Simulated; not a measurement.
# Quasiparticle gap of TeWS (2H monolayer (Janus))

How far does one-shot GW move the PBEsol gap of TeWS (2H monolayer (Janus))?

Calculated with an electronic-structure code; PBEsol, then G0W0 on it, plane waves, PAW.

## Step 1: Set-up

The cell holds 3 atoms: 1 W, 1 S and 1 Te. Cell: a = 3.317 Å, b = 3.317 Å, c = 30.000 Å, α = 90.0°, β = 90.0°, γ = 120.0°. Vacuum lies along c.

The structure was relaxed with PBEsol. The runs that relaxed it are not among those shown. Spin-orbit coupling is left out unless a step names it. The Coulomb interaction is cut off across the vacuum.

The logs state that the PAW files were generated under PBE.

## Step 2: Bands along the symmetry lines

Levels along a band path and on the mesh show where this functional puts the band edges.

This step: DFT, PBEsol, plane waves, PAW; PAW set soft_1.

Contents of input.yaml:

```yaml
crystal:
  lattice:
    - [3.3167093228, 0.0, 0.0]
    - [-1.6583546614, 2.8723545305, 0.0]
    - [0.0, 0.0, 30.0]
  atoms:
    - { symbol: W, position: [0.3333333333, 0.6666666667, 0.5071411286] }
    - { symbol: S, position: [0.6666666667, 0.3333333333, 0.5563709437] }
    - { symbol: Te, position: [0.6666666667, 0.3333333333, 0.4436290563] }
  periodic: [true, true, false]
kpoints:
  mp_grid: { grid: [6, 6, 1] }
  band_path:
    path:
      - [0, 0, 0]
      - [0.5, 0, 0]
      - [0.3333333333333, 0.3333333333333, 0]
      - [0, 0, 0]
    npoints: 10
hamiltonian:
  xc: pbesol
  pseudopotentials: { kind: paw, paw: { folder: soft_1 }, xc_functional: pbe }
scf:
  occupations: { method: fermi_dirac, width: 0.02 }
  n_extra_bands: 5
output:
  eigenvalues: true
  write_density: true
  write_potential: true
  elf: true
  volumetric_format: npy
```

Launch:

```console
> dft run input.yaml --threads 4 --pin off --max-ram 17510MiB --backend cpu --events-out ev --progress --plain --runs-dir out
```

Numbers of over 12 decimals in the logs are rounded to 6 here.

The program printed:

```text
scf.n_extra_bands = 5 over 18 filled bands (N_el = 36.0): the run solves 23 bands
Engine: dft, aarch64-unknown-linux-gnu
Pseudopotentials: kind: paw
Pseudopotential: W, paw, valence charge 14, recommended cutoff 420 eV (normal), soft_1/W.paw
Pseudopotential: S, paw, valence charge 6, recommended cutoff 420 eV (normal), soft_1/S.paw
Pseudopotential: Te, paw, valence charge 16, recommended cutoff 420 eV (normal), soft_1/Te.paw
Functional definition: PBEsol
  exchange = pbesol_x
  correlation = pbesol_c
Crystal: 3 atoms, lattice volume = 285.803 Å³
Basis set: ecut = 420 eV, 5657 PW (Γ)
Bands: 23, of which v1, the nominal top of the filled ones, is band 18 counted from 1 (17 counted from 0)
Symmetry: 6 space group operations
Space group: P3m1 (ITA 156), of the structure as read, at distance tolerance 6.6e-5 Å
k-points: 7 of 36 (time reversal used)
Non-local potential: W, projectors of the file, l = 0: 3, l = 1: 2, l = 2: 2, l = 3: 1
Non-local potential: S, projectors of the file, l = 0: 2, l = 1: 2, l = 2: 1
Non-local potential: Te, projectors of the file, l = 0: 2, l = 1: 2, l = 2: 2, l = 3: 1
PAW form: soft (Blöchl's): semilocal exchange-correlation on the pseudo side does not see the compensation charge
PAW frozen core: W, regenerated for the run's functional, and the local potential with it (the file was generated under x = pbe(κ = 0.804, μ = 0.219515), c = pbe(β = 0.066725))
PAW frozen core: S, regenerated for the run's functional, and the local potential with it (the file was generated under x = pbe(κ = 0.804, μ = 0.219515), c = pbe(β = 0.066725))
PAW frozen core: Te, regenerated for the run's functional, and the local potential with it (the file was generated under x = pbe(κ = 0.804, μ = 0.219515), c = pbe(β = 0.066725))
PAW one-centre angular grid: W, 590 points (default); XC on 64 Gauss nodes
PAW one-centre angular grid: S, 110 points (default); XC on 64 Gauss nodes
PAW one-centre angular grid: Te, 590 points (default); XC on 64 Gauss nodes
Initial density: superposition of atomic densities (neutral atoms: chi_scale 0, normalization atom)
Initial wavefunctions: pseudopotential atomic-orbital guess
Functional: x = pbesol(κ = 0.804, μ = 0.123457), c = pbesol(β = 0.046)
SCF iter   1: F=—  HF=-18045.850232 eV  |F-HF|=—  |Δ(HF+E_count)|=         —  Δρ=1.70e-2  dr2=3.59e0  ethr=3.10e-3  ⟨swp⟩=18.4  Hψ=1554  notcnv=0
preconditioner: auto → Resta (q_TF=auto, 1.932 Å⁻¹)  ε∞=2.1  [insulator: Δε(μ)=1.354 eV  Ē_g=8.748 eV  σ=0.020 eV  W_gap=1.00  n_scr=18 (ndim 8)  ℏωp=9.3 eV  f_vac=0.748  D(μ)=0.00/eV (n_scr^D=0)  ε∞_Penn≈2.1  vacuum switching on, ρ_ref=5.6e-3 e/Å³]
SCF iter   2: F=—  HF=-18046.162971 eV  |F-HF|=—  |Δ(HF+E_count)|=   3.13e-1  Δρ=1.69e-2  dr2=1.03e1  ethr=3.10e-3  ⟨swp⟩=6.1  Hψ=516  notcnv=0  defer=7  recentre
SCF iter   3: F=—  HF=-18045.457177 eV  |F-HF|=—  |Δ(HF+E_count)|=   7.06e-1  Δρ=1.05e-2  dr2=1.02e0  ethr=3.10e-3  ⟨swp⟩=5.3  Hψ=432  notcnv=0  defer=5
SCF iter   4: F=—  HF=-18045.299959 eV  |F-HF|=—  |Δ(HF+E_count)|=   1.57e-1  Δρ=2.91e-3  dr2=2.37e-2  ethr=2.84e-3  ⟨swp⟩=3.7  Hψ=291  notcnv=0  defer=6
SCF iter   5: F=—  HF=-18045.304654 eV  |F-HF|=—  |Δ(HF+E_count)|=   4.70e-3  Δρ=1.32e-3  dr2=8.78e-3  ethr=6.59e-5  ⟨swp⟩=4.3  Hψ=439  notcnv=0  defer=7
SCF iter   6: F=—  HF=-18045.302722 eV  |F-HF|=—  |Δ(HF+E_count)|=   1.93e-3  Δρ=4.06e-4  dr2=3.88e-4  ethr=2.44e-5  ⟨swp⟩=3.7  Hψ=367  notcnv=0  defer=7
SCF iter   7: F=—  HF=-18045.302885 eV  |F-HF|=—  |Δ(HF+E_count)|=   1.63e-4  Δρ=1.39e-4  dr2=6.21e-5  ethr=1.08e-6  ⟨swp⟩=2.9  Hψ=299  notcnv=0  defer=7
SCF iter   8: F=—  HF=-18045.302884 eV  |F-HF|=—  |Δ(HF+E_count)|=   1.57e-6  Δρ=6.50e-5  dr2=1.50e-5  ethr=1.72e-7  ⟨swp⟩=3.1  Hψ=359  notcnv=0  defer=7
SCF iter   9: F=—  HF=-18045.302887 eV  |F-HF|=—  |Δ(HF+E_count)|=   3.16e-6  Δρ=1.46e-5  dr2=1.46e-6  ethr=4.17e-8  ⟨swp⟩=4.3  Hψ=363  notcnv=0  defer=7
SCF iter  10: F=—  HF=-18045.302888 eV  |F-HF|=—  |Δ(HF+E_count)|=   8.29e-7  Δρ=4.64e-6  dr2=1.08e-7  ethr=4.06e-9  ⟨swp⟩=3.4  Hψ=308  notcnv=0  defer=7
SCF iter  11: F=-18045.302888 eV  HF=-18045.302888 eV  |F-HF|=8.26e-9  |Δ(HF+E_count)|=   1.32e-7  Δρ=2.37e-6  dr2=2.15e-8  ethr=2.78e-10  ⟨swp⟩=16.0  Hψ=672  notcnv=0
SCF 1 converged in 11 iterations: F = -18045.302888 eV  dr2 = 2.15e-8
  greatest PAW one-centre occupation: 0.999 electrons in one spin orbital (limit 2), on the W atom at site 0 (counted from 0), in its partial waves of l = 0
NSCF: frozen V_eff on 31 k-points
WARN: The output density's exchange-correlation potential varies sharply where the density is thin. Do not read a vacuum level from v_tot or v_xc, or from such a field of the output density. On a cell that repeats whose density bears no net charge and no dipole along the vacuum's axis use v_es (v_loc + v_h of the components); under efield.dipole_correction with no amplitude use v_es + v_field, which holds any externa [...]
SCF converged after 11 iterations
Free energy (F): -18045.302888 eV
Harris-Foulkes:  -18045.302888 eV  (|F-HF|=8.26e-9)
Internal energy: -18045.302888 eV  (E = F + TS)
E sigma→0 (E₀):  -18045.302888 eV
Fermi energy:    -4.421524 eV
--- Per-component energies (eV) ---
  E_band       = -1020.300585
  E_kinetic    = 702.419082
  E_local      = -75207.004006  (includes V_loc(G=0)·N_el)
  E_nonlocal   = 81.377896
  E_hartree    = 37195.640520
  E_xc         = -476.040954
  E_vxc        = -416.459500  (∫ρ·V_xc dr)
  E_paw        = -13638.078528  (= ΣΔE_a)
  E_vpaw       = -571.893034  (= ΣTr[D̂ρ^β])
  E_aug_tail   = 0.000231  (compensation charges beyond the density's cutoff)
  E_ewald      = 33295.724253
  E_core_change = 0.658618  (= ΣΔE_core)
  E_smearing   = -0.000000  (= −TS)
  E_closure    = -0.000000  (closes the sum)
  Σ components = -18045.302888   (vs F -18045.302888, Δ=0.00e0)
--- Band table (eV; the first three rows and the last of 7) ---
  k-point 0: bands = [... 14 lower, -7.8830, -5.9751, -5.9751, -5.0863, -2.2812 (-2.2812°), -2.2812 (-2.2812°), -1.3575, -1.2203, ... 1 higher]
  k-point 1: bands = [... 14 lower, -7.8291, -6.6765, -6.2384, -5.3633, -2.9866, -2.3422, -2.2921, -1.3421, ... 1 higher]
  k-point 2: bands = [... 14 lower, -8.1107, -7.2800, -6.1789, -5.9948, -3.4579, -2.8332, -1.6653, -0.8762, ... 1 higher]
  k-point 6: bands = [... 14 lower, -8.7685, -8.6077, -7.2905, -5.3804, -3.6988, -2.6186, -1.6323, -0.3556, ... 1 higher]
  ° read free of the cell's end (the report's vacuum.weakly_bound_levels)
```

It took 3.6 s on 4 threads of Arm Neoverse V2, shared host; peak memory 0.54 GiB; 13 s of CPU time.

The column dr2 measures how far the density is from self-consistency, as an energy; F and HF (Harris–Foulkes) agree once it is small.

Numbers from this step:

* filled bands: 18
* gap: 1.341 eV
* valence top at: Γ
* conduction bottom at: k = (0.200, 0.200, 0.000)
* least direct gap: 1.682 eV
* cell height: 30.00 Å
* thickness between outer atoms: 3.382 Å
* ionisation potential (top face): 5.774 eV
* electron affinity (top face): 4.433 eV

Over mesh and path the gap is 1.341 eV, from k = Γ to k = (0.200, 0.200, 0.000). The least direct gap found is 1.682 eV, at k = (0.333, 0.333, 0.000). On the 6×6×1 mesh alone the same run gives 1.368 eV, so that mesh misses an edge of PBEsol: 1.368 − 1.341 = +0.027 eV. The program's warnings for this run: xc potential rough in thin density.

Electronic bands along the path, in eV, zero at the top of the highest nominally filled band:

| point | band 15 | band 16 | band 17 | band 18 | band 19 | band 20 | band 21 | band 22 |
| --- | --- | --- | --- | --- | --- | --- | --- | --- |
| Γ | -2.80 | -0.89 | -0.89 | 0.00 | 2.81 | 2.81 | 3.73 | 3.87 |
| halfway | -2.85 | -2.00 | -1.12 | -0.75 | 1.60 | 2.46 | 3.03 | 4.00 |
| M | -3.25 | -2.21 | -0.96 | -0.67 | 2.15 | 2.30 | 3.26 | 4.32 |
| halfway | -3.49 | -2.70 | -2.15 | -0.41 | 1.85 | 2.65 | 3.27 | 3.70 |
| K | -3.68 | -3.52 | -2.20 | -0.29 | 1.39 | 2.47 | 3.45 | 4.73 |
| halfway | -3.30 | -1.98 | -1.71 | -0.49 | 1.37 | 2.26 | 2.82 | 4.06 |
| Γ | -2.80 | -0.89 | -0.89 | 0.00 | 2.81 | 2.81 | 3.73 | 3.87 |

Electrostatic potential energy in the ca plane at fractional y = 0.333, with atoms of S and Te within 0.2 Å of it. With pseudopotentials it is smooth inside the atoms' cores, unlike the true potential.

Values in eV, 5 rows by 16 columns, each cell a mean:
```
 -1  -1  -1  -1 -10 -30 -18  -7 -21 -19   0   1   1   1   1   1
 -1  -1  -1  -1 -18  -6 -24  -5 -33 -32  -1   1   1   1   1   1
 -1  -1  -1  -1 -11 -30 -18  -7 -22 -20   0   1   1   1   1   1
 -1  -1  -1  -1  -3  -8  -8 -17  -7  -2   0   1   1   1   1   1
 -1  -1  -1  -1  -3  -8  -8 -17  -7  -2   0   1   1   1   1   1
```
Columns run along c (16.0 Å, from fractional 0.27 to 0.80 of the cell; values clipped at the 3rd and 97th percentile), rows up along a (3.3 Å). Atoms in or near the plane, at fractional coordinates: S at (0.56, 0.67), Te at (0.44, 0.67).

ELF in the ca plane at fractional y = 0.333, with atoms of S and Te within 0.2 Å of it. It is the smooth field of the valence electrons, not physical close to the nuclei.

Values, 5 rows by 16 columns, each cell a mean:
```
0.00 0.00 0.00 0.00 0.12 0.63 0.57 0.34 0.40 0.44 0.72 0.82 0.35 0.02 0.00 0.00
0.00 0.00 0.00 0.01 0.23 0.78 0.40 0.10 0.34 0.49 0.22 0.91 0.55 0.05 0.00 0.00
0.00 0.00 0.00 0.00 0.12 0.64 0.56 0.33 0.39 0.44 0.71 0.83 0.36 0.02 0.00 0.00
0.00 0.00 0.00 0.00 0.01 0.16 0.39 0.44 0.26 0.25 0.41 0.25 0.04 0.00 0.00 0.00
0.00 0.00 0.00 0.00 0.01 0.14 0.37 0.43 0.25 0.24 0.39 0.22 0.03 0.00 0.00 0.00
```
Columns run along c (16.0 Å, from fractional 0.21 to 0.74 of the cell), rows up along a (3.3 Å). Atoms in or near the plane, at fractional coordinates: S at (0.56, 0.67), Te at (0.44, 0.67).

## Step 3: G0W0 on the 6×6×1 mesh

G0W0 replaces the xc potential by a self-energy built once from the orbitals of the start. Levels are corrected in the window of bands that the input names, at points of the mesh.

This step: G0W0 on PBEsol, plane waves, PAW; PAW set soft_1.

input.yaml, the sections that differ from step 2:

```yaml
kpoints:
  mp_grid: { grid: [6, 6, 1] }
scf:
  occupations: { method: fixed }
  convergence: { dr2_threshold: 1.0e-10 }
gw:
  n_empty_bands: 554
  ecut_chi: 90.0
  qp_bands: [v2, c2]
  qp_kpoints: band_edges
  screening: { model: contour_deformation }
# crystal, hamiltonian: as in step 2
# output: removed
```

The program printed:

```text
[...]
Crystal: 3 atoms, lattice volume = 285.803 Å³
Basis set: ecut = 420 eV, 5657 PW (Γ)
Bands: 22, of which v1, the nominal top of the filled ones, is band 18 counted from 1 (17 counted from 0)
Symmetry: 6 space group operations
[...]
k-points: 7 of 36 (time reversal used)
[...]
SCF iter   1: F=—  HF=-18045.848784 eV  |F-HF|=—  |Δ(HF+E_count)|=         —  Δρ=1.70e-2  dr2=3.58e0  ethr=3.10e-3  ⟨swp⟩=7.3  Hψ=932  notcnv=0  defer=13
[...]
SCF iter  14: F=-18045.302888 eV  HF=-18045.302888 eV  |F-HF|=0.00e0  |Δ(HF+E_count)|=  4.37e-11  Δρ=6.69e-8  dr2=3.28e-11  ethr=1.00e-12  ⟨swp⟩=13.4  Hψ=995  notcnv=0
SCF 1 converged in 14 iterations: F = -18045.302888 eV  dr2 = 3.28e-11
[...]
NSCF: frozen V_eff on 7 k-points
G₀W₀ screening: q 1/7
[... further progress lines ...]
SCF converged after 14 iterations
Free energy (F): -18045.302888 eV
[...]
Internal energy: -18045.302888 eV  (E = F + TS)
E sigma→0 (E₀):  -18045.302888 eV
Fermi energy:    -5.085951 eV
[...]
--- Band table (eV; the first three rows and the last of 7) ---
  k-point 0: bands = [... 14 lower, -7.8827, -5.9748, -5.9748, -5.0860, -2.2809 (-2.2809°), -2.2809 (-2.2809°), -1.3574, -1.2200]
  k-point 1: bands = [... 14 lower, -7.8288, -6.6762, -6.2381, -5.3630, -2.9863, -2.3419, -2.2918, -1.3418]
  k-point 2: bands = [... 14 lower, -8.1104, -7.2797, -6.1786, -5.9945, -3.4576, -2.8329, -1.6650, -0.8759]
  k-point 6: bands = [... 14 lower, -8.7683, -8.6074, -7.2902, -5.3801, -3.6985, -2.6183, -1.6320, -0.3553]
  ° read free of the cell's end (the report's vacuum.weakly_bound_levels)
--- G₀W₀: contour deformation, 7 samples at zero and on the imaginary axis and 2 off it, 36 q-points, 554 empty bands' worth ---
  eigenvalues of the whole cell's RPA ε∞ on this k-mesh (on a slab, of 1 + 4πα/V) = 1.1829, 4.4354, 4.4354; static W/v taken at q = 0 is 0.435323
  gw.qp_kpoints: band_edges: 7 of 7 stored k-points solved, in 1 pass; an edge of the gap read off the rows below is read off those points alone
    ik  band        ε_KS         Σx   Σc(E_QP)       V_xc       Z   E_QP_lin       E_QP  E_QP is
     0    17     -5.9748   -19.7650     0.8833   -18.7653  0.7241    -6.0915    -6.0912  root
     0    18     -5.0860   -17.6606     0.7192   -16.7118  0.7231    -5.3168    -5.3155  root
     0    19     -2.2809   -13.7313    -3.9791   -18.2396  0.7153    -1.7417    -1.7517  root
     0    20     -2.2809   -13.7313    -3.9791   -18.2396  0.7153    -1.7417    -1.7517  root
     1    17     -6.2381   -19.3604     1.0191   -18.1933  0.7216    -6.3867    -6.3861  root
     1    18     -5.3630   -18.3307     0.9659   -17.1481  0.7193    -5.5810    -5.5797  root
     1    19     -2.9863   -12.5077    -3.6528   -16.6222  0.7364    -2.5175    -2.5247  root
     1    20     -2.3419   -13.2235    -4.1003   -17.8573  0.7237    -1.7976    -1.8085  root
     2    17     -6.1786   -18.1397     1.3432   -16.5673  0.7086    -6.4100    -6.4079  root
     2    18     -5.9945   -18.4632     1.1057   -17.1068  0.7322    -6.2470    -6.2452  root
     2    19     -3.4576   -13.0952    -3.7333   -17.3162  0.7311    -2.9625    -2.9700  root
     2    20     -2.8329   -14.8812    -3.9729   -19.3866  0.7162    -2.2900    -2.3004  root
     3    17     -6.0506   -17.6575     1.3226   -16.0496  0.7177    -6.3388    -6.3359  root
     3    18     -5.7515   -17.6389     1.1575   -16.1563  0.7406    -6.0795    -6.0767  root
     3    19     -2.9383   -12.4756    -4.0285   -16.9689  0.7241    -2.4650    -2.4736  root
     3    20     -2.7879   -16.3064    -4.3729   -21.2830  0.7049    -2.1694    -2.1842  root
     4    17     -6.7950   -17.7458     1.4938   -15.9044  0.7232    -7.1462    -7.1425  root
     4    18     -5.5724   -18.6981     1.0427   -17.4467  0.7217    -5.7823    -5.7811  root
     4    19     -3.7183   -13.1583    -3.4398   -17.0755  0.7365    -3.2347    -3.2410  root
     4    20     -2.8220   -14.0133    -4.0868   -18.6263  0.7190    -2.2853    -2.2958  root
     5    17     -7.1116   -18.1943     2.0274   -15.7548  0.7121    -7.5298    -7.5237  root
     5    18     -5.6047   -17.9656     0.7630   -17.0122  0.7249    -5.7961    -5.7952  root
     5    19     -3.3517   -13.7459    -3.7036   -17.9343  0.7261    -2.8593    -2.8669  root
     5    20     -2.5838   -15.6607    -4.4690   -20.7089  0.7016    -1.9880    -2.0045  root
     6    17     -7.2902   -18.8660     2.1520   -16.3259  0.7064    -7.6794    -7.6782  root
     6    18     -5.3801   -17.8174     0.3418   -17.3425  0.7273    -5.5136    -5.5132  root
     6    19     -3.6985   -15.2265    -3.7347   -19.5152  0.7206    -3.1355    -3.1446  root
     6    20     -2.6183   -13.0126    -3.9297   -17.4595  0.7270    -2.0911    -2.1011  root
```

It took 5.7 min on 4 threads; peak memory 5.6 GiB; 22 min of CPU time.

Numbers from this step:

```yaml
bands_summed: 572
plane_waves_in_the_screening_matrix: 593
q_points_in_the_mesh: 36
g0w0_gap_over_the_corrected_points: 2.074 eV
k_of_the_valence_top: 0, 0, 0
k_of_the_conduction_bottom: 0.1667, 0.1667, 0
starting_gap_on_the_mesh: 1.368 eV
z_at_the_valence_top: 0.7231
z_at_the_conduction_bottom: 0.7365
least_direct_g0w0_gap_over_the_corrected_points: 2.369 eV
```

Over all 7 irreducible mesh points the G0W0 gap is 2.074 eV, from k = Γ to k = (0.167, 0.167, 0.000). The PBEsol gap of this run on the mesh is 1.368 eV. The two states that bound the G0W0 gap lie that far apart at the start, so the correction of the gap is 2.074 − 1.368 = +0.706 eV.

Labels follow the order of the start: v1 is the top filled band, c1 the lowest empty one; levels that stay degenerate share a row, the window can cut a multiplet, doubted levels are not marked in this list, bands outside the window were not corrected, and the list may be a part of the corrected levels. Levels before and after the correction, in eV, zero at the valence-band top of each column:

|  | conduction bottom | valence top |
| --- | --- | --- |
| Kohn-Sham | 1.37 | 0.00 |
| G0W0 | 2.07 | 0.00 |

|  | level | occupation | energy (eV) |
| --- | --- | --- | --- |
| Kohn-Sham | Γ v2 | 2 | -0.889 |
| Kohn-Sham | Γ v1 | 2 | 0.000 |
| Kohn-Sham | Γ c1-c2 | 0 | 2.805 |
| Kohn-Sham | (0.167 0.167 0) v2 | 2 | -1.709 |
| Kohn-Sham | (0.167 0.167 0) v1 | 2 | -0.486 |
| Kohn-Sham | (0.167 0.167 0) c1 | 0 | 1.368 |
| Kohn-Sham | (0.167 0.167 0) c2 | 0 | 2.264 |
| G0W0 | Γ v2 | 2 | -0.776 |
| G0W0 | Γ v1 | 2 | 0.000 |
| G0W0 | Γ c1-c2 | 0 | 3.564 |
| G0W0 | (0.167 0.167 0) v2 | 2 | -1.827 |
| G0W0 | (0.167 0.167 0) v1 | 2 | -0.466 |
| G0W0 | (0.167 0.167 0) c1 | 0 | 2.074 |
| G0W0 | (0.167 0.167 0) c2 | 0 | 3.020 |

The parts of the quasiparticle energy for the two states that bound the G0W0 gap, in eV on the run's own scale (QP = start + Σx + Σc − Vxc, with Σc at the quasiparticle energy):

| edge | k | band | start | Σx | Σc | Vxc | Z | QP |
| --- | --- | --- | --- | --- | --- | --- | --- | --- |
| valence top | Γ | 18 | −5.086 | −17.661 | 0.719 | −16.712 | 0.723 | −5.316 |
| conduction bottom | (0.167, 0.167, 0.000) | 19 | −3.718 | −13.158 | −3.440 | −17.076 | 0.737 | −3.241 |

(Continued in part 2 of 2.)

[Paths, hosts, dates, memory and timing lines, banners, echoed tables and standing remarks are left out of the program output.]

[Logs are printed without paths, hosts, clocks, repeated set-up lines and the standing remarks that a program may print on its own settings, such as how far it seeks lower states.]

[Runs of the session that timed out or met a known fault of the program may be left out.]

[Cells called generated may have been cut or substituted from an entry of the Crystallography Open Database or the Materials Project.]

[Hosts, paths, dates, database ids (printed as entryN), source tags and the programs' standing remarks are cut or masked in the printed files.]
